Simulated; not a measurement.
**The stack of 2H-MoS2 under 2H-MoSSe, shifted by a third of the diagonal between two gates**

Aim: screening and gap of the neutral stack of 2H-MoS2 under 2H-MoSSe, shifted by a third of the diagonal between oppositely charged gates.

Method: plane-wave DFT, PBE-D3(BJ), built-in PAW.

## Step 1: The starting structure

The cell holds 6 atoms: 3 S, 2 Mo and 1 Se. Cell: a = 3.215 Å, b = 3.215 Å, c = 27.706 Å, α = 90.0°, β = 90.0°, γ = 120.0°. Regions: layer 1: 2H-MoS2, 3 atoms (2 S and 1 Mo); layer 2: 2H-MoSSe, 3 atoms (1 Se, 1 Mo and 1 S). Vacuum lies along c.

## Step 2: Relaxing the slab

The starting cell is a guess, so the in-plane lattice and the atoms are relaxed first, with the slab cut off from its images along the normal. The program lengthens the vector along the normal by itself, so c and the volume that it reports differ from the typed ones.

input.yaml

```yaml
crystal:
  lattice:
    - [3.215, 0.0, 0.0]
    - [-1.6075, 2.7842716732, 0.0]
    - [0.0, 0.0, 27.7056691162]
  atoms:
    - { symbol: S, position: [0.3333333333, 0.6666666667, 0.3248432645] }
    - { symbol: Mo, position: [0.0, 0.0, 0.38372287] }
    - { symbol: S, position: [0.3333333333, 0.6666666667, 0.4426024756] }
    - { symbol: Se, position: [0.6666666667, 0.3333333333, 0.5526882485] }
    - { symbol: Mo, position: [0.3333333333, 0.6666666667, 0.6179610076] }
    - { symbol: S, position: [0.6666666667, 0.3333333333, 0.6751567355] }
  periodic: [true, true, false]
kpoints:
  mp_grid: { grid: [12, 12, 1] }
hamiltonian:
  xc: pbe
  dispersion: d3bj
scf:
  occupations: { method: fermi_dirac, width: 0.05 }
  convergence: { dr2_threshold: 1.0e-09 }
relax:
  f_tol: 0.004
  max_steps: 90
  cell: {}
output:
  write_potential: true
  write_density: true
  volumetric_format: npy
```

On the command line:

```
$ dft run input.yaml --threads 4 --pin off --max-ram 6144MiB --backend cpu --events-out ev --progress --plain --runs-dir out
```

Numbers of over 12 decimals in the logs are rounded to 6 here.

Log:

```text
Warning: crystal.periodic: the lattice vector that does not repeat stood 0.000° off the slab's normal, 27.706 Å along it as the deck builds it. The run solves the slab on a vector along the normal, 43.211 Å long, with every atom where it was (on the deck's vector they left 18.00 Å outside them, and the widest stretch free of ions among them is 3.05 Å). A fractional position that the run reports is one of the run's ce [...]
Warning: relax.cell: scf.convergence.dr2_threshold = 1e-9 eV is looser than the 1.54514370954e-10 eV advised for a relaxation that steers and ends on the stress (1e-10 eV for each atom of the cell: 6, times the square of relax.cell.stress_2d_tol = 0.05 N/m over 19.7 Å (the atoms' height at the walk's start and 5 Å past either face), 2.537e-2 GPa, over a crystal's default 0.05). What an SCF threshold leaves in a stress goes as its square root, and in the free energy as the threshold itself, and one threshold admits the most on a small cell: [figures from the program's tests cut] Set scf.convergence.dr2_threshold to 1.54514370954e-10 eV or tighter. [rest of the remark cut]
crystal.periodic: the lattice vector that does not repeat stood 0.000° off the slab's normal, 27.706 Å along it as the deck builds it. The run solves the slab on a vector along the normal, 43.211 Å long, with every atom where it was (on the deck's vector they left 18.00 Å outside them, and the widest stretch free of ions among them is 3.05 Å). A fractional position that the run reports is one of the run's cell, which [...]
Engine: dft, aarch64-unknown-linux-gnu
Pseudopotentials: kind: paw
Pseudopotential: S, paw, valence charge 6, recommended cutoff 420 eV (normal), S.paw
Pseudopotential: Mo, paw, valence charge 14, recommended cutoff 420 eV (normal), Mo.paw
Pseudopotential: Se, paw, valence charge 16, recommended cutoff 420 eV (normal), Se.paw
Functional definition: PBE
  parameter kappa = 0.804
  parameter beta = 0.066725
  exchange = pbe_x(kappa = kappa, mu = beta*pi^2/3)
  correlation = pbe_c(beta = beta)
Crystal: 6 atoms, lattice volume = 386.803 Å³
Basis set: ecut = 420 eV, 7705 PW (Γ), exchange–correlation on 48×48×600 points (8 copies of the dense FFT grid, shifted against one another)
Bands: 38, of which v1, the nominal top of the filled ones, is band 31 counted from 1 (30 counted from 0)
Symmetry: 6 space group operations
Space group: P3m1 (ITA 156), of the structure as read, at distance tolerance 7.3e-5 Å
k-points: 19 of 144 (time reversal used)
Non-local potential: S, projectors of the file, l = 0: 2, l = 1: 2, l = 2: 2
Non-local potential: Mo, projectors of the file, l = 0: 3, l = 1: 2, l = 2: 2, l = 3: 1
Non-local potential: Se, projectors of the file, l = 0: 2, l = 1: 2, l = 2: 3, l = 3: 1
PAW form: soft (Blöchl's): semilocal exchange-correlation on the pseudo side does not see the compensation charge
PAW one-centre angular grid: S, 110 points (default); XC on 64 Gauss nodes
PAW one-centre angular grid: Mo, 590 points (default); XC on 64 Gauss nodes
PAW one-centre angular grid: Se, 590 points (default); XC on 64 Gauss nodes
Initial density: superposition of atomic densities (neutral atoms: chi_scale 0, normalization atom), corrected by the library's trained network
Initial wavefunctions: pseudopotential atomic-orbital guess
Functional: x = pbe(κ = 0.804, μ = 0.219515), c = pbe(β = 0.066725)
SCF iter   1: F=—  HF=-18094.269813 eV  |F-HF|=—  |Δ(HF+E_count)|=         —  Δρ=3.10e-3  dr2=4.75e-2  ethr=1.77e-3  ⟨swp⟩=15.4  Hψ=5243  notcnv=0
preconditioner: auto → Resta (q_TF=auto, 2.011 Å⁻¹)  ε∞=3.3  [insulator: Δε(μ)=1.201 eV  Ē_g=7.502 eV  σ=0.050 eV  W_gap=1.00  n_scr=26 (ndim 8)  ℏωp=11.3 eV  f_vac=0.693  D(μ)=0.00/eV (n_scr^D=0)  ε∞_Penn≈3.3  vacuum switching on, ρ_ref=4.1e-3 e/Å³]
SCF iter   2: F=—  HF=-18094.278888 eV  |F-HF|=—  |Δ(HF+E_count)|=   9.07e-3  Δρ=2.03e-3  dr2=5.74e-2  ethr=7.66e-5  ⟨swp⟩=3.7  Hψ=1737  notcnv=0  defer=22
SCF iter   3: F=—  HF=-18094.277121 eV  |F-HF|=—  |Δ(HF+E_count)|=   1.77e-3  Δρ=1.27e-3  dr2=1.07e-2  ethr=7.66e-5  ⟨swp⟩=2.7  Hψ=1135  notcnv=0  defer=22
SCF iter   4: F=—  HF=-18094.278677 eV  |F-HF|=—  |Δ(HF+E_count)|=   1.56e-3  Δρ=6.36e-4  dr2=4.23e-3  ethr=1.73e-5  ⟨swp⟩=2.5  Hψ=1203  notcnv=0  defer=15
SCF iter   5: F=—  HF=-18094.278599 eV  |F-HF|=—  |Δ(HF+E_count)|=   7.76e-5  Δρ=1.90e-4  dr2=1.43e-4  ethr=6.82e-6  ⟨swp⟩=2.4  Hψ=921  notcnv=0  defer=15
SCF iter   6: F=—  HF=-18094.278689 eV  |F-HF|=—  |Δ(HF+E_count)|=   8.96e-5  Δρ=9.21e-5  dr2=7.11e-5  ethr=2.31e-7  ⟨swp⟩=3.1  Hψ=1560  notcnv=0  defer=15
SCF iter   7: F=—  HF=-18094.278709 eV  |F-HF|=—  |Δ(HF+E_count)|=   2.00e-5  Δρ=4.01e-5  dr2=1.27e-5  ethr=1.15e-7  ⟨swp⟩=2.8  Hψ=1046  notcnv=0  defer=15
SCF iter   8: F=—  HF=-18094.278705 eV  |F-HF|=—  |Δ(HF+E_count)|=   3.06e-6  Δρ=1.29e-5  dr2=9.13e-7  ethr=2.05e-8  ⟨swp⟩=3.1  Hψ=1208  notcnv=0  defer=15
SCF iter   9: F=—  HF=-18094.278482 eV  |F-HF|=—  |Δ(HF+E_count)|=   2.23e-4  Δρ=7.48e-6  dr2=6.42e-7  ethr=1.47e-9  ⟨swp⟩=3.2  Hψ=1497  notcnv=0  defer=15
SCF iter  10: F=—  HF=-18094.278482 eV  |F-HF|=—  |Δ(HF+E_count)|=   9.29e-9  Δρ=2.75e-6  dr2=3.18e-8  ethr=1.04e-9  ⟨swp⟩=2.8  Hψ=1036  notcnv=0  defer=15
SCF iter  11: F=—  HF=-18094.278482 eV  |F-HF|=—  |Δ(HF+E_count)|=   3.22e-8  Δρ=1.21e-6  dr2=3.37e-8  ethr=5.12e-11  ⟨swp⟩=3.1  Hψ=1581  notcnv=0  defer=15
SCF iter  12: F=—  HF=-18094.278482 eV  |F-HF|=—  |Δ(HF+E_count)|=   1.69e-9  Δρ=5.08e-7  dr2=3.33e-9  ethr=5.12e-11  ⟨swp⟩=3.1  Hψ=1204  notcnv=0  defer=15
SCF iter  13: F=-18094.278482 eV  HF=-18094.278482 eV  |F-HF|=8.29e-10  |Δ(HF+E_count)|=   1.10e-9  Δρ=1.87e-7  dr2=5.86e-10  ethr=1.61e-12  ⟨swp⟩=12.2  Hψ=5520  notcnv=0
SCF 1 converged in 13 iterations: F = -18094.278482 eV  dr2 = 5.86e-10
  greatest PAW one-centre occupation: 1.000 electrons in one spin orbital (limit 2), on the Se atom at site 3 (counted from 0), in its partial waves of l = 2
relax step   1: F+E_penalty+E_count = -18094.27848206 eV  Δ(F+E_penalty+E_count) = +0.000e0 eV  max|allowed force component| = 1.407e0 eV/Å  Δτ_max = 0.0000 Å  P = -7.934 N/m  Ω = 386.803 Å³  fix = [c, alpha, beta]  reactions: c -0.000 N/m  (13 SCF iters, accepted)
Crystal: 6 atoms, lattice volume = 383.960 Å³
Basis set: ecut = 420 eV, 7609 PW (Γ), exchange–correlation on 48×48×600 points (8 copies of the dense FFT grid, shifted against one another)
Initial density: handed on by an earlier stage of this run
Initial wavefunctions: those handed on with the density
iter 1 solved again at ethr=3.84e-4 eV; its pass at ethr=3.10e-3 eV (dr2=2.38e-1 eV) is discarded
[...]
SCF iter   5: F=—  HF=-18094.520320 eV  |F-HF|=—  |Δ(HF+E_count)|=   5.11e-4  Δρ=3.92e-4  dr2=6.68e-4  ethr=8.24e-6  ⟨swp⟩=2.8  Hψ=1268  notcnv=0  defer=8
SCF iter   6: F=—  HF=-18094.520345 eV  |F-HF|=—  |Δ(HF+E_count)|=   2.45e-5  Δρ=1.50e-4  dr2=3.99e-4  ethr=1.08e-6  ⟨swp⟩=3.5  Hψ=1532  notcnv=0  defer=8
SCF iter   7: F=—  HF=-18094.520324 eV  |F-HF|=—  |Δ(HF+E_count)|=   2.13e-5  Δρ=7.16e-5  dr2=2.04e-5  ethr=6.44e-7  ⟨swp⟩=2.5  Hψ=989  notcnv=0  defer=8
SCF iter   8: F=—  HF=-18094.520323 eV  |F-HF|=—  |Δ(HF+E_count)|=   4.23e-7  Δρ=3.20e-5  dr2=5.50e-6  ethr=3.29e-8  ⟨swp⟩=3.6  Hψ=1528  notcnv=0  defer=8
SCF iter   9: F=—  HF=-18094.520105 eV  |F-HF|=—  |Δ(HF+E_count)|=   2.18e-4  Δρ=1.93e-5  dr2=2.89e-6  ethr=8.87e-9  ⟨swp⟩=3.1  Hψ=1142  notcnv=0  defer=8
SCF iter  10: F=—  HF=-18094.520105 eV  |F-HF|=—  |Δ(HF+E_count)|=   2.79e-7  Δρ=5.17e-6  dr2=1.22e-7  ethr=4.67e-9  ⟨swp⟩=3.3  Hψ=1258  notcnv=0  defer=8
SCF iter  11: F=—  HF=-18094.520105 eV  |F-HF|=—  |Δ(HF+E_count)|=   7.67e-8  Δρ=2.00e-6  dr2=1.45e-8  ethr=1.97e-10  ⟨swp⟩=3.4  Hψ=1642  notcnv=0  defer=8
SCF iter  12: F=—  HF=-18094.520105 eV  |F-HF|=—  |Δ(HF+E_count)|=   2.46e-8  Δρ=4.33e-7  dr2=1.29e-9  ethr=2.34e-11  ⟨swp⟩=3.1  Hψ=1373  notcnv=0  defer=8
SCF iter  13: F=-18094.520105 eV  HF=-18094.520105 eV  |F-HF|=1.96e-10  |Δ(HF+E_count)|=   1.07e-9  Δρ=2.19e-7  dr2=4.83e-10  ethr=1.61e-12  ⟨swp⟩=12.3  Hψ=5724  notcnv=0
SCF 3 converged in 13 iterations: F = -18094.520105 eV  dr2 = 4.83e-10
relax step   3: F+E_penalty+E_count = -18094.52010510 eV  Δ(F+E_penalty+E_count) = -1.812e-1 eV  max|allowed force component| = 2.114e-1 eV/Å  Δτ_max = 0.1923 Å  P = -0.054 N/m  Ω = 378.364 Å³  energy of the carried Pulay correction = +2.655e-4 eV  fix = [c, alpha, beta]  reactions: c -0.000 N/m  (13 SCF iters, accepted)
[...]
relax step   4: F+E_penalty+E_count = -18094.52195546 eV  Δ(F+E_penalty+E_count) = -1.850e-3 eV  max|allowed force component| = 3.422e-2 eV/Å  Δτ_max = 0.0798 Å  P = -0.286 N/m  Ω = 379.638 Å³  energy of the carried Pulay correction = +2.250e-4 eV  fix = [c, alpha, beta]  reactions: c -0.000 N/m  (13 SCF iters, accepted)
[...]
relax step   5: F+E_penalty+E_count = -18094.52400191 eV  Δ(F+E_penalty+E_count) = -2.046e-3 eV  max|allowed force component| = 3.317e-2 eV/Å  Δτ_max = 0.0410 Å  P = +0.049 N/m  Ω = 379.468 Å³  energy of the carried Pulay correction = +2.304e-4 eV  fix = [c, alpha, beta]  reactions: c +0.000 N/m  (13 SCF iters, accepted)
[...]
relax step   6: F+E_penalty+E_count = -18094.52415631 eV  Δ(F+E_penalty+E_count) = -1.544e-4 eV  max|allowed force component| = 1.237e-3 eV/Å  Δτ_max = 0.0093 Å  P = +0.001 N/m  Ω = 379.469 Å³  energy of the carried Pulay correction = +2.304e-4 eV  fix = [c, alpha, beta]  reactions: c +0.000 N/m  (11 SCF iters, accepted)
Initial wavefunctions: pseudopotential atomic-orbital guess (no wavefunctions were taken with the density)
iter 1 solved again at ethr=7.94e-8 eV; its pass at ethr=3.10e-3 eV (dr2=4.92e-5 eV) is discarded
SCF iter   1: F=—  HF=-18094.524184 eV  |F-HF|=—  |Δ(HF+E_count)|=         —  Δρ=1.44e-5  dr2=1.19e-7  ethr=7.94e-8  ⟨swp⟩=6.8  Hψ=8977  notcnv=0
preconditioner: auto → Resta (q_TF=auto, 2.017 Å⁻¹)  ε∞=3.1  [insulator: Δε(μ)=0.970 eV  Ē_g=7.860 eV  σ=0.050 eV  W_gap=1.00  n_scr=26 (ndim 8)  ℏωp=11.4 eV  f_vac=0.703  D(μ)=0.00/eV (n_scr^D=0)  ε∞_Penn≈3.1  vacuum switching on, ρ_ref=4.5e-3 e/Å³]
SCF iter   2: F=—  HF=-18094.523906 eV  |F-HF|=—  |Δ(HF+E_count)|=   2.78e-4  Δρ=7.04e-6  dr2=2.71e-8  ethr=1.92e-10  ⟨swp⟩=4.2  Hψ=2102  notcnv=0
SCF iter   3: F=—  HF=-18094.523906 eV  |F-HF|=—  |Δ(HF+E_count)|=   2.29e-8  Δρ=1.56e-6  dr2=9.17e-9  ethr=4.37e-11  ⟨swp⟩=3.2  Hψ=1522  notcnv=0
SCF iter   4: F=—  HF=-18094.523906 eV  |F-HF|=—  |Δ(HF+E_count)|=   1.20e-9  Δρ=7.87e-7  dr2=5.41e-9  ethr=1.48e-11  ⟨swp⟩=2.9  Hψ=1253  notcnv=0
SCF iter   5: F=-18094.523906 eV  HF=-18094.523906 eV  |F-HF|=1.13e-10  |Δ(HF+E_count)|=  4.62e-10  Δρ=2.77e-7  dr2=3.48e-10  ethr=1.61e-12  ⟨swp⟩=14.2  Hψ=6354  notcnv=0
SCF 7 converged in 5 iterations: F = -18094.523906 eV  dr2 = 3.48e-10
relax step   7: F+E_penalty+E_count = -18094.52390557 eV  Δ(F+E_penalty+E_count) = +2.507e-4 eV  max|allowed force component| = 1.236e-3 eV/Å  Δτ_max = 0.0000 Å  P = +0.003 N/m  Ω = 379.469 Å³  fix = [c, alpha, beta]  reactions: c +0.000 N/m  stress off target by 3.01e-3 N/m on what of the cell is left free  SCF on the basis re-selected at this cell (its energy is not comparable with the rows above)  (5 SCF iters)
basis re-selected at this cell: Δ(F+E_penalty+E_count) = +2.507e-4 eV, ΔP = +0.002 N/m vs the last step (what re-selecting the basis moved, of the pressure what is left beyond the Pulay correction that the steps carried, after the strain that the cell walked since its last selection, with what the two solves' SCF thresholds leave and, on support functions, any second-order correction that the steps lacked; it is no m [...]
SCF converged after 5 iterations
Free energy (F): -18094.523906 eV
Harris-Foulkes:  -18094.523906 eV  (|F-HF|=1.13e-10)
Internal energy: -18094.523904 eV  (E = F + TS)
E sigma→0 (E₀):  -18094.523905 eV
Entropy (-TS):   -0.000002 eV (-0.000 meV/atom)
Fermi energy:    -5.091744 eV
--- Per-component energies (eV) ---
  E_band       = -1684.364324
  E_kinetic    = 1325.010481
  E_local      = -292873.505659  (includes V_loc(G=0)·N_el)
  E_nonlocal   = -225.250142
  E_hartree    = 145497.055396
  E_xc         = -764.729699
  E_vxc        = -821.574107  (∫ρ·V_xc dr)
  E_paw        = -10114.322210  (= ΣΔE_a)
  E_vpaw       = -83.153721  (= ΣTr[D̂ρ^β])
  E_aug_tail   = -0.000515  (compensation charges beyond the density's cutoff)
  E_ewald      = 139063.540031
  E_disp       = -2.321585  (pairwise vdW)
  E_smearing   = -0.000002  (= −TS)
  E_closure    = -0.000000  (closes the sum)
  Σ components = -18094.523906   (vs F -18094.523906, Δ=0.00e0)
--- Forces (eV/Å), atoms counted from 1 ---
  atom   1  S      0.00000000    -0.00000000     0.00049813
  atom   2  Mo    -0.00000000    -0.00000000     0.00083208
  atom   3  S      0.00000000    -0.00000000     0.00123623
  atom   4  Se     0.00000000    -0.00000000    -0.00067758
  atom   5  Mo    -0.00000000    -0.00000000    -0.00069836
  atom   6  S      0.00000000    -0.00000000    -0.00118860
  max |Σ_I F_I| component: 1.89e-6 eV/Å
--- 2D stress c σ (N/m, compression-positive) ---
        0.003013       0.000000       0.000000
        0.000000       0.003013      -0.000000
        0.000000      -0.000000       0.000000
  P = ½ c Tr σ = 0.0030 N/m
--- Band table (eV; the first three rows and the last of 19) ---
  k-point 0: bands = [... 27 lower, -6.7579, -6.7579, -6.1267, -5.5722, -3.5036, -3.5036, -3.2384, -3.2384, ... 3 higher]
  k-point 1: bands = [... 27 lower, -6.9015, -6.7047, -6.1034, -5.6949, -3.6146, -3.4644, -3.3691, -3.3134, ... 3 higher]
  k-point 2: bands = [... 27 lower, -7.1367, -6.7866, -6.3344, -6.0278, -3.8939, -3.6779, -3.6333, -3.2803, ... 3 higher]
  k-point 18: bands = [... 27 lower, -8.2538, -7.9586, -6.2565, -5.6840, -4.6021, -3.8936, -3.2408, -2.9769, ... 3 higher]
  the weakly bound empty levels are not read free of the cell's end (no_gap_told)
--- Relaxed structure (6 steps of the walk, 6 accepted, 1 SCFs on fresh bases) ---
  F+E_penalty+E_count = -18094.52390557 eV   max|allowed force component| = 1.236e-3 eV/Å   (the final SCF, on the basis selected at the relaxed cell)
  cell:  # Å, volume = 379.4694 Å³
    - [3.184375, 0.0, 0]
    - [-1.592188, 2.757750, 0]
    - [0, 0, 43.211338]
  atoms:
    - { symbol: S, position: [0.333333, 0.666667, 0.212912] }
    - { symbol: Mo, position: [-9.429790064807204e-18, -1.0279842820453713e-17, 0.248952] }
    - { symbol: S, position: [0.333333, 0.666667, 0.284915] }
    - { symbol: Se, position: [0.666667, 0.333333, 0.353157] }
    - { symbol: Mo, position: [0.333333, 0.666667, 0.392947] }
    - { symbol: S, position: [0.666667, 0.333333, 0.428678] }
```

Elapsed: 71 s, on 4 threads of Arm Neoverse V1, shared host; peak memory 0.81 GiB; 4.6 min of CPU time.

Step by step:

```
step  energy less that of the first step (eV)  largest force component (eV/Å)  volume (Å³)
   1                                   0.0000                          1.4070       386.80
   2                                  -0.0604                          2.1358       383.96
   3                                  -0.2416                          0.2114       378.36
   4                                  -0.2435                          0.0342       379.64
   5                                  -0.2455                          0.0332       379.47
   6                                  -0.2457                          0.0012       379.47
  7*                                  -0.2454                          0.0012       379.47
```

Relaxation steps marked * repeat the geometry before them on a plane-wave basis chosen anew for their cell, so energy and pressure can jump there.

Forces are held to the 6 operations that the run works with; a distortion that breaks them can't arise in this run.

| cell as run | before | after | change |
| --- | --- | --- | --- |
| a (Å) | 3.215 | 3.184 | -1.0 % |
| b (Å) | 3.215 | 3.184 | -1.0 % |

The atoms that moved most (Å, along periodic axes as changes of fractional coordinates times the final cell, across vacuum about the mean position):

| atom | dx | dy | dz | length |
| --- | --- | --- | --- | --- |
| S1 | 0.000 | 0.000 | 0.200 | 0.200 |
| S6 | 0.000 | 0.000 | -0.182 | 0.182 |
| Mo5 | 0.000 | 0.000 | -0.141 | 0.141 |
| Mo2 | 0.000 | 0.000 | 0.126 | 0.126 |
| Se4 | 0.000 | 0.000 | -0.052 | 0.052 |
| S3 | 0.000 | 0.000 | 0.049 | 0.049 |

Final coordinates:

```xyz
6
Lattice="3.1844 0.0000 0.0000 -1.5922 2.7577 0.0000 0.0000 0.0000 43.2113" Properties=species:S:1:pos:R:3
S     0.0000    1.8385    9.2002
Mo    0.0000    0.0000   10.7575
S     0.0000    1.8385   12.3115
Se    1.5922    0.9192   15.2604
Mo    0.0000    1.8385   16.9798
S     1.5922    0.9192   18.5238
```

The lattice constant a goes from 3.215 to 3.184 Å.

[end of part 1 of 3]

[Logs are printed without paths, hosts, clocks, repeated set-up lines and the standing remarks that a program may print on its own settings, such as how far it seeks lower states.]

[Hosts, paths, dates, database ids (printed as entryN), source tags and the programs' standing remarks are cut or masked in the printed files.]

[Maps of the electrostatic potential energy from the program leave out the sawtooth potential of an applied field or a dipole correction, so their vacuum need not be flat; planar profiles and work functions include it.]
